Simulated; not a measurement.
PtS2 (1T monolayer), computed twice by G0W0.

The cell holds 3 atoms: 1 Pt and 2 S. Cell: a = 3.541 Å, b = 3.541 Å, c = 28.200 Å, α = 90.0°, β = 90.0°, γ = 120.0°. Vacuum lies along c.

```xyz
3
Lattice="3.5414 0.0000 0.0000 -1.7707 3.0670 0.0000 0.0000 0.0000 28.2000" Properties=species:S:1:pos:R:3
Pt    0.0000    0.0000   14.1000
S     0.0000    2.0446   15.3418
S     1.7707    1.0223   12.8582
```

The structure was relaxed with PBE-D3(BJ). The runs that relaxed it are not among those shown. Spin-orbit coupling is left out unless a run names it. PAW set soft_2, made with PBE.

The first (start PBE, 6×6×1 mesh, 283 empty bands, screening to 55 eV; 4 threads of Arm Neoverse V1, shared host) gave, on its mesh: starting gap 2.08 eV, G0W0 gap 3.11 eV, mean of 1 + 4πα/V (set by the cell height) 2.70, 56 s.

Q: The second changes empty bands from 283 to 114 and screening cutoff (eV) from 55.0 to 30. What does it give?

It gave: starting gap 2.08 eV, G0W0 gap 3.09 eV, mean of 1 + 4πα/V (set by the cell height) 2.75, 15 s. The G0W0 gap moves by −0.02 eV, +0.00 eV from the start and −0.02 eV from the correction. Σc changes by +0.23 eV at the valence top and +0.22 eV at the conduction bottom, and Σx − Vxc between them by +0.00 eV.

Limits: not at the basis limit; coarse mesh for a sheet; no spin polarisation; d states lean on the start; no spin-orbit coupling.

[Paths, hosts, dates, memory and timing lines, banners, echoed tables and standing remarks are left out of the program output.]

[Logs are printed without paths, hosts, clocks, repeated set-up lines and the standing remarks that a program may print on its own settings, such as how far it seeks lower states.]

[Runs of the session that timed out or met a known fault of the program may be left out.]

[Cells called generated may have been cut or substituted from an entry of the Crystallography Open Database or the Materials Project.]

[Hosts, paths, dates, database ids (printed as entryN), source tags and the programs' standing remarks are cut or masked in the printed files.]
